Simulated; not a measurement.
# How settings change the result for twisted 2H-MoS2/Janus WSSe monolayer on bilayer, 38.21° (63 atoms)

Aim: see how far forces, energy and gap of twisted 2H-MoS2/Janus WSSe monolayer on bilayer, 38.21° (63 atoms) move when the settings change, and what each change costs. A setting counts as converged where the r.m.s. difference of forces stays under 1 % of the r.m.s. force.

Main program and level: unnamed code; Kohn-Sham DFT, PBE+D3(BJ), PAW (set soft_2, large core), plane waves.

Most raw output is cut from this account.

## (1) Set-up

The cell holds 63 atoms: 14 Mo, 35 S, 7 W and 7 Se. Cell: a = 8.440 Å, b = 8.440 Å, c = 29.890 Å, α = 90.0°, β = 90.0°, γ = 120.0°. It derives from MoS2 and WSeS. 2H-MoS2 (a = 3.16 Å) under Janus WSSe (a = 3.22 Å), monolayer on bilayer, commensurate cell of 7 unit cells a layer, twist 38.21 deg, both strained to the mean lattice constant; facing planes 3.22, 3.18 Å apart; 14 Å of vacuum; layers as built, displaced by a Gaussian of 0.01 Å. Regions: layer 1, 21 atoms (7 Mo and 14 S); layer 2, 21 atoms (7 Mo and 14 S); layer 3, 21 atoms (7 W, 7 S and 7 Se). Vacuum lies along c.

Limits known from the start: Beside vacuum, support functions can miss their usual error bounds without a warning. No spin–orbit coupling is included, so levels derived from the heavy atoms are approximate.

## (2) Plane-wave single point

This run is the reference for what follows, at a cutoff of 420 eV.

input.yaml

```yaml
crystal:
  lattice:
    - [8.4399, 0.0, 0.0]
    - [-4.21995, 7.30917, 0.0]
    - [0.0, 0.0, 29.89]
  atoms:
    - { symbol: Mo, position: [0.19283, 0.23877, 0.28649] }
    - { symbol: S, position: [0.23626, 0.04672, 0.33867] }
    - { symbol: S, position: [0.23714, 0.04594, 0.23361] }
    - { symbol: Mo, position: [0.33215, 0.66344, 0.28649] }
    - { symbol: S, position: [0.38112, 0.47736, 0.33912] }
    - { symbol: S, position: [0.38267, 0.47867, 0.23419] }
    - { symbol: Mo, position: [0.47554, 0.09286, 0.28607] }
    - { symbol: S, position: [0.52445, 0.90545, 0.33842] }
[... 51 atom lines left out ...]
    - { symbol: Se, position: [0.61556, 0.17326, 0.65743] }
    - { symbol: W, position: [0.71136, 0.64855, 0.71447] }
    - { symbol: S, position: [0.76069, 0.88773, 0.76614] }
    - { symbol: Se, position: [0.75977, 0.88642, 0.65799] }
kpoints:
  mp_grid: { grid: [2, 2, 1] }
hamiltonian:
  xc: pbe
  dispersion: d3bj
  pseudopotentials: { kind: paw, core: large }
scf:
  occupations: { method: fixed }
output:
  forces: true
  populations: true
  dos:
    method: { smearing: { sigma: 0.15 } }
    de: 0.1
    projected:
      site_lists:
        Mo: [Mo]
        S: [S]
        Se: [Se]
        W: [W]
        layer_1: [0, 1, 2, 3, 4, 5, 6, 7, 8, 9, 10, 11, 12, 13, 14, 15, 16, 17, 18, 19, 20]
        layer_2: [21, 22, 23, 24, 25, 26, 27, 28, 29, 30, 31, 32, 33, 34, 35, 36, 37, 38, 39, 40, 41]
        layer_3: [42, 43, 44, 45, 46, 47, 48, 49, 50, 51, 52, 53, 54, 55, 56, 57, 58, 59, 60, 61, 62]
  eigenvalues: true
  write_density: true
  write_potential: true
  volumetric_format: npy
  elf: true
```

Run with:

```
dft run input.yaml --threads 8 --pin off --max-ram 15872MiB --backend cpu --events-out ev --progress --plain --runs-dir out
```

Wall time 1.8 min (8 threads of Arm Neoverse V1, shared host); peak memory 11 GiB.

The program notes that potentials were chosen by core size.

Read from the output:

```
free energy                                      : -191772.4536 eV
free energy per atom                             : -3044.0072 eV/atom
SCF cycles                                       : 16
r.m.s. force component                           : 0.2551 eV/Å
longest force                                    : 0.9807 eV/Å
Fermi energy                                     : 4.755 eV
gap (highest filled to lowest empty level) : 1.181 eV
spilling of the projection                       : 0.008133
```

The r.m.s. force component of 0.26 eV/Å sets the scale for the differences below.

## (3) Cutoff 600 eV

A higher cutoff tests whether the basis of the reference is converged. It goes from 420 to 600 eV.

Edit input.yaml of step 2 so:

```diff
@@ -17,3 +17,3 @@
   forces: true
-  populations: true
+  populations: intrinsic
   dos:
@@ -31,5 +31,3 @@
   eigenvalues: true
-  write_density: true
-  write_potential: true
-  volumetric_format: npy
-  elf: true
+basis:
+  ecutwfc: "600 eV"
```

Elapsed: 2.9 min, on 8 threads; peak memory 11 GiB.

The program notes that it cut back its work space to fit the memory limit.

Forces differ from the reference by 0.39 meV/Å r.m.s., 0.15 % of their size, well within a tolerance of 1 %; the energy by -0.65 meV/atom. It took 2.9 min and 16 cycles; the reference's time can't be set against it, since the two runs asked for unlike analyses.

## (4) Γ point alone

Dropping to Γ tests how far the cell itself samples the zone.

Edit input.yaml of step 3 so:

```diff
@@ -8,3 +8,3 @@
 kpoints:
-  mp_grid: { grid: [2, 2, 1] }
+  mp_grid: { grid: [1, 1, 1] }
 hamiltonian:
@@ -17,5 +17,5 @@
   forces: true
-  populations: intrinsic
+  populations: true
   dos:
-    method: { smearing: { sigma: 0.15 } }
+    method: { smearing: { sigma: 0.1 } }
     de: 0.1
@@ -31,3 +31 @@
   eigenvalues: true
-basis:
-  ecutwfc: "600 eV"
```

It took 21 s on 8 threads; peak memory 2.2 GiB; 2.5 min of CPU time.

Forces differ from the reference by 39 meV/Å r.m.s., 15 % of their size, far over a tolerance of 1 %; the energy by -41 meV/atom and the gap by -0.024 eV. The setting is coarser than the default on purpose.

## (5) Small-core PAW

The potentials are swapped, which tests an error that a higher cutoff doesn't remove. The valence count goes from 546 to 616 electrons, so the frozen core changes too.

This step: Kohn-Sham DFT, PBE+D3(BJ), PAW (set soft_2), plane waves.

Edit input.yaml of step 4 so:

```diff
@@ -8,3 +8,3 @@
 kpoints:
-  mp_grid: { grid: [1, 1, 1] }
+  mp_grid: { grid: [2, 2, 1] }
 hamiltonian:
@@ -12,3 +12,3 @@
   dispersion: d3bj
-  pseudopotentials: { kind: paw, core: large }
+  pseudopotentials: { kind: paw }
 scf:
@@ -19,3 +19,3 @@
   dos:
-    method: { smearing: { sigma: 0.1 } }
+    method: { smearing: { sigma: 0.08 } }
     de: 0.1
```

It took 100 s on 8 threads; peak memory 12 GiB; 12 min of CPU time.

Forces differ from the reference by 3.6 meV/Å r.m.s., 1.4 % of their size.

## (6) Functional r2SCAN+D3(BJ) (small core, 500 eV)

The meta-GGA r2SCAN uses the kinetic energy density as well as the density and its gradient. Besides, the parameters of the dispersion term change with the functional, the potentials change from large to small cores and the cutoff goes from 420 to 500 eV.

This step: Kohn-Sham DFT, r2SCAN+D3(BJ), PAW (set soft_2), plane waves.

Edit input.yaml of step 5 so:

```diff
@@ -10,5 +10,4 @@
 hamiltonian:
-  xc: pbe
+  xc: r2scan
   dispersion: d3bj
-  pseudopotentials: { kind: paw }
 scf:
```

Wall time 3.1 min (8 threads); peak memory 12 GiB; 24 min of CPU time.

Notices of the run: dispersion damping borrowed.

Keys that differ from the reference: hamiltonian.pseudopotentials.core removed, hamiltonian.pseudopotentials.kind removed and hamiltonian.xc = "r2scan".

Forces differ from the reference by 103 meV/Å r.m.s., 40 % of their size; the gap by +0.070 eV. It took 3.1 min and 14 cycles; the reference's time can't be set against it, since the two runs asked for unlike analyses.

## (7) K-mesh 3×3×1

Large cells are often run on few k-points; this run checks whether the reference had enough.

This step: Kohn-Sham DFT, PBE+D3(BJ), PAW (set soft_2, large core), plane waves.

Edit input.yaml of step 6 so:

```diff
@@ -8,6 +8,7 @@
 kpoints:
-  mp_grid: { grid: [2, 2, 1] }
+  mp_grid: { grid: [3, 3, 1] }
 hamiltonian:
-  xc: r2scan
+  xc: pbe
   dispersion: d3bj
+  pseudopotentials: { kind: paw, core: large }
 scf:
@@ -18,3 +19,3 @@
   dos:
-    method: { smearing: { sigma: 0.08 } }
+    method: { smearing: { sigma: 0.1 } }
     de: 0.1
```

Wall time 3.5 min (8 threads); peak memory 12 GiB; 27 min of CPU time.

Forces differ from the reference by 3.5 meV/Å r.m.s., 1.4 % of their size, over a tolerance of 1 %; the energy by -1.0 meV/atom and the gap by -0.31 eV. It took 3.5 min and 16 cycles; the reference's time can't be set against it, since the two runs asked for unlike analyses. This is the tighter run, so the reference isn't converged in this setting (nor is this run shown to be).

## (8) Support functions high

The cell is solved in localised support functions.

This step: Kohn-Sham DFT, PBE+D3(BJ), PAW (set soft_2, large core), localised support functions (high).

input.yaml, the sections that differ from step 7:

```yaml
kpoints:
  mp_grid: { grid: [2, 2, 1] }
scf:
  occupations: { method: fixed }
  eigensolver: { kind: { support_functions: { accuracy: high } } }
  mixing: { beta: 0.2 }
  max_iter: 150
output:
  forces: true
  eigenvalues: true
# crystal, hamiltonian: as in step 7
```

It took 8.2 min on 8 threads; peak memory 6.2 GiB.

The program notes that the band table was not solved further than the SCF left it and it switched symmetry off.

Keys that differ from the reference: support_functions.accuracy = "high", scf.max_iter = 150 and scf.mixing.beta = 0.2.

Forces differ from the reference by 0.45 meV/Å r.m.s., 0.18 % of their size, well within a tolerance of 1 %; the energy by -0.67 meV/atom. It took 8.2 min and 30 cycles; the reference's time can't be set against it, since the two runs asked for unlike analyses.

## (9) A changed input

The input is spoilt on purpose; the run shows how that looks.

This step: Kohn-Sham DFT, PBE+D3(BJ), PAW (set soft_2, large core), plane waves.

input.yaml, the sections that differ from step 8:

```yaml
scf:
  max_iter: 80
output:
  forces: true
# crystal, kpoints, hamiltonian: as in step 8
```

Elapsed: 0.03 s, on 8 threads; peak memory 0.022 GiB.

The run ended with an error.

The program's message: “Error: YAML parse error: `scf.occupations.method` is required: fixed only where the cell keeps a band gap throughout the run, explicit beside scf.occupations.values (under evaluate: without them), els …”

The fault in the input: no occupation method (scf.occupations.method removed). The fix is to set scf.occupations.method back to "fixed".

## (10) Other settings

Changed here: basis.ecutwfc = "18.4 Ry", hamiltonian.hubbard.double_counting = "fll" and hamiltonian.hubbard.sites = [{"species": "W", "l": "d", "u_eff": 5.0}].

This step: Kohn-Sham DFT, PBE+D3(BJ)+U, PAW (set soft_2, large core), plane waves.

input.yaml, the sections that differ from step 9:

```yaml
hamiltonian:
  xc: pbe
  dispersion: d3bj
  pseudopotentials: { kind: paw, core: large }
  hubbard: { sites: [{ species: W, l: d, u_eff: 5.0 }], double_counting: fll }
scf:
  occupations: { method: fixed }
output:
  forces: true
  populations: true
  dos:
    method: { smearing: { sigma: 0.1 } }
    de: 0.1
    projected:
      site_lists:
        Mo: [Mo]
        S: [S]
        Se: [Se]
        W: [W]
        layer_1: [0, 1, 2, 3, 4, 5, 6, 7, 8, 9, 10, 11, 12, 13, 14, 15, 16, 17, 18, 19, 20]
        layer_2: [21, 22, 23, 24, 25, 26, 27, 28, 29, 30, 31, 32, 33, 34, 35, 36, 37, 38, 39, 40, 41]
        layer_3: [42, 43, 44, 45, 46, 47, 48, 49, 50, 51, 52, 53, 54, 55, 56, 57, 58, 59, 60, 61, 62]
  eigenvalues: true
basis:
  ecutwfc: "18.4 Ry"
# crystal, kpoints: as in step 9
```

Run time: 55 s. Hardware: 8 threads; peak memory 5.7 GiB.

The program notes that the cutoff lies under the one recommended for these potentials.

Forces differ from the reference by 47 meV/Å r.m.s., 18 % of their size; the gap by +0.15 eV. The model changes along with numerical settings, so these numbers mix the two.

## (11) What each setting buys

Each row is set against the plane-wave reference (Kohn-Sham DFT, PBE+D3(BJ), PAW (set soft_2, large core), plane waves; r.m.s. force component 0.255 eV/Å). Energies are set beside the reference only for runs with its functional, potentials and electron count. Times are for 8 threads of Arm Neoverse V1, shared host. The reference's time includes the DOS, ELF and grids, which some other runs skip.

| run | Δ force, r.m.s. (meV/Å) | share of r.m.s. force (%) | Δ energy (meV/atom) | Δ gap (eV) | cycles | time | host memory (GiB) |
| --- | --- | --- | --- | --- | --- | --- | --- |
| reference | - | - | - | - | 16 | 1.8 min | 11 |
| cutoff 600 eV | 0.387 | 0.152 | -0.649 | -1.0e-4 | 16 | 2.9 min | 11 |
| Γ point alone | 38.7 | 15.2 | -40.9 | -0.0241 | 16 | 21 s | 2.2 |
| small-core PAW | 3.61 | 1.41 | - | -0.0029 | 12 | 100 s | 12 |
| functional r2SCAN+D3(BJ) (small core, 500 eV) | 103 | 40.2 | - | 0.0695 | 14 | 3.1 min | 12 |
| k-mesh 3×3×1 | 3.51 | 1.38 | -1.04 | -0.306 | 16 | 3.5 min | 12 |
| support functions high | 0.453 | 0.178 | -0.671 | -2.0e-4 | 30 | 8.2 min | 6.2 |
| basis.ecutwfc = "18.4 Ry", hamiltonian.hubbard.double_counting = "fll" and hamiltonian.hubbard.sites = [{"species": "W", "l": "d", "u_eff": 5.0}] | 47.2 | 18.5 | - | 0.152 | 16 | 55 s | 5.7 |

## (12) The reference in detail

The comparisons rest on this run, so its electronic structure is set out here.

Length of the force by element:

| element | coordination | atoms | mean length of the force (eV/Å) | spread | least | most |
| --- | --- | --- | --- | --- | --- | --- |
| Mo | all | 14 | 0.452 | 0.148 | 0.232 | 0.720 |
| S | all | 35 | 0.375 | 0.186 | 0.0803 | 0.981 |
| Se | all | 7 | 0.489 | 0.150 | 0.277 | 0.734 |
| W | all | 7 | 0.382 | 0.139 | 0.147 | 0.653 |

Löwdin charges by element (they lack the spilled electrons, 0.070 e an atom on average):

| element | coordination | atoms | mean charge (e) | spread | least | most |
| --- | --- | --- | --- | --- | --- | --- |
| Mo | all | 14 | 0.338 | 0.0045 | 0.329 | 0.346 |
| S | all | 35 | -0.0779 | 0.0155 | -0.110 | -0.0545 |
| Se | all | 7 | -0.0982 | 0.0047 | -0.107 | -0.0915 |
| W | all | 7 | 0.446 | 0.0021 | 0.442 | 0.450 |

By region:

| region | atoms | mean length of the force (eV/Å) |
| --- | --- | --- |
| layer 1 | 21 | 0.356 |
| layer 2 | 21 | 0.364 |
| layer 3 | 21 | 0.497 |

Density of states as counts of states in windows of 0.5 eV (from the Fermi level), total and the larger projections:

| from (eV) | to (eV) | total | S p | layer 2 | layer 1 | layer 3 | Mo d | W d |
| --- | --- | --- | --- | --- | --- | --- | --- | --- |
| -10 | -7 | 0.0 | 0.0 | 0.0 | 0.0 | 0.0 | 0.0 | 0.0 |
| -7 | -6.5 | 3.4 | 1.6 | 1.3 | 0.4 | 1.7 | 0.4 | 0.3 |
| -6.5 | -6 | 13.6 | 7.1 | 7.2 | 2.9 | 3.4 | 3.1 | 0.7 |
| -6 | -5.5 | 34.6 | 17.9 | 9.3 | 13.6 | 11.3 | 7.3 | 3.5 |
| -5.5 | -5 | 13.1 | 7.5 | 5.4 | 4.3 | 3.3 | 2.7 | 0.8 |
| -5 | -4.5 | 25.3 | 13.8 | 9.4 | 9.0 | 6.7 | 4.8 | 1.6 |
| -4.5 | -4 | 27.4 | 13.1 | 8.7 | 8.2 | 10.1 | 5.6 | 3.1 |
| -4 | -3.5 | 32.0 | 19.5 | 11.9 | 13.6 | 6.0 | 7.9 | 1.7 |
| -3.5 | -3 | 22.2 | 9.7 | 6.2 | 4.7 | 11.0 | 4.7 | 3.5 |
| -3 | -2.5 | 27.8 | 16.2 | 10.3 | 10.8 | 6.2 | 6.6 | 2.6 |
| -2.5 | -2 | 27.1 | 16.6 | 8.5 | 10.2 | 8.0 | 4.0 | 2.0 |
| -2 | -1.5 | 26.4 | 12.3 | 8.7 | 7.1 | 10.1 | 5.8 | 2.9 |
| -1.5 | -1 | 21.2 | 6.9 | 7.4 | 8.2 | 5.1 | 9.7 | 1.8 |
| -1 | -0.5 | 14.8 | 3.9 | 2.3 | 3.3 | 9.0 | 3.7 | 4.6 |
| -0.5 | 0 | 4.8 | 0.9 | 0.3 | 0.2 | 4.2 | 0.3 | 2.9 |
| 0 | 0.5 | 0.2 | 0.0 | 0.0 | 0.0 | 0.2 | 0.0 | 0.1 |
| 0.5 | 1 | 0.4 | 0.1 | 0.3 | 0.1 | 0.0 | 0.3 | 0.0 |
| 1 | 1.5 | 22.3 | 6.4 | 11.9 | 9.2 | 0.6 | 14.3 | 0.3 |
| 1.5 | 2 | 31.2 | 9.9 | 13.5 | 15.3 | 1.4 | 18.2 | 0.9 |

With fixed occupations the program's Fermi level is the highest filled level; weight inside the gap is the broadening of levels at its edges.

Between -26 and -10 eV lie 84 more states.

The stored curve holds about 378 of the 546 electrons; the rest, give or take the few that broadening carries across the Fermi level, lie in deeper levels below its range.

The levels nearest the highest filled one (over half full), pooled over k-points and spins:

| level less the highest filled one (eV) | occupation |
| --- | --- |
| -0.345 | 2 |
| -0.341 | 2 |
| -0.322 | 2 |
| -0.319 | 2 |
| -0.312 | 2 |
| 0 | 2 |
| 1.18 | 0 |
| 1.18 | 0 |
| 1.18 | 0 |
| 1.18 | 0 |
| 1.19 | 0 |
| 1.20 | 0 |

Planar average of the electrostatic potential energy along the normal, with the Fermi level as zero, after a running mean with a triangular window 4 Å wide at its base:

| height (Å) | potential energy (eV) |
| --- | --- |
| 0.0 | 5.51 |
| 0.9 | 5.47 |
| 1.6 | 5.44 |
| 2.5 | 5.41 |
| 3.4 | 5.36 |
| 4.2 | 5.23 |
| 5.1 | 3.95 |
| 6.0 | 0.42 |
| 6.7 | -4.16 |
| 7.6 | -9.20 |
| 8.5 | -11.68 |
| 9.4 | -9.57 |
| 10.2 | -5.73 |
| 11.1 | -0.65 |
| 12.0 | 0.49 |
| 12.7 | -2.02 |
| 13.6 | -7.48 |
| 14.5 | -11.22 |
| 15.2 | -11.45 |
| 16.1 | -8.00 |
| 17.0 | -2.77 |
| 17.8 | -0.56 |
| 18.7 | -2.75 |
| 19.6 | -8.16 |
| 20.3 | -10.99 |
| 21.2 | -11.93 |
| 22.1 | -9.57 |
| 23.0 | -4.89 |
| 23.8 | -0.04 |
| 24.7 | 3.92 |
| 25.6 | 5.48 |
| 26.3 | 5.63 |
| 27.2 | 5.61 |
| 28.1 | 5.58 |
| 28.8 | 5.55 |
| 29.7 | 5.51 |

ELF in the ca plane at fractional y = 0.049, with atoms of S and Mo and W and Se within 0.2 Å of it. It is the smooth field of the valence electrons, not physical close to the nuclei.

Ten even steps from '0' (0.00) to '9' (0.94), each cell a mean:
```
44310279988841258889971000122463562221000000
66530047888622236888730012343367742332100000
77641002344212212443200024554224323554210000
77631000111112211111000135555322234554310000
54310012344322223443200024444334433443210000
21000046777643346777630011222223222221000000
22100168888742247888861001122112211110000000
55410179988841148889961013454224323443210000
66630058998731137899840157786334435777531000
77630025777522225777520378888423237888753100
65420001233212212332100378887522247888753100
33200000001122211100000257776433345666531000
21000000011123321111000023443334333333210000
33210000122222222221100001111123321110000000
87741000122112211221000012333222222321100000
88984000122147741221000267777532246777642000
25996000111376673210001699768742368889985310
04997100012475574210002897105742376349997420
57995001333367763332102896004742375139997520
88862026777434435777511698437741378679986310
55420169988742248889840378888532247888763100
11000389856852268668971024665356644654310000
11000499846852268558982001232464662221000000
```
Columns run along c (16.0 Å, from fractional 0.34 to 0.87 of the cell), rows up along a (8.4 Å). Atoms in or near the plane, at fractional coordinates: S at (0.34, 0.24), Mo at (0.50, 0.24), W at (0.71, 0.00), S at (0.77, 0.19), Se at (0.66, 0.19).

(Continued in part 2 of 2.)

[Logs are printed without paths, hosts, clocks, repeated set-up lines and the standing remarks that a program may print on its own settings, such as how far it seeks lower states.]

[Hosts, paths, dates, database ids (printed as entryN), source tags and the programs' standing remarks are cut or masked in the printed files.]
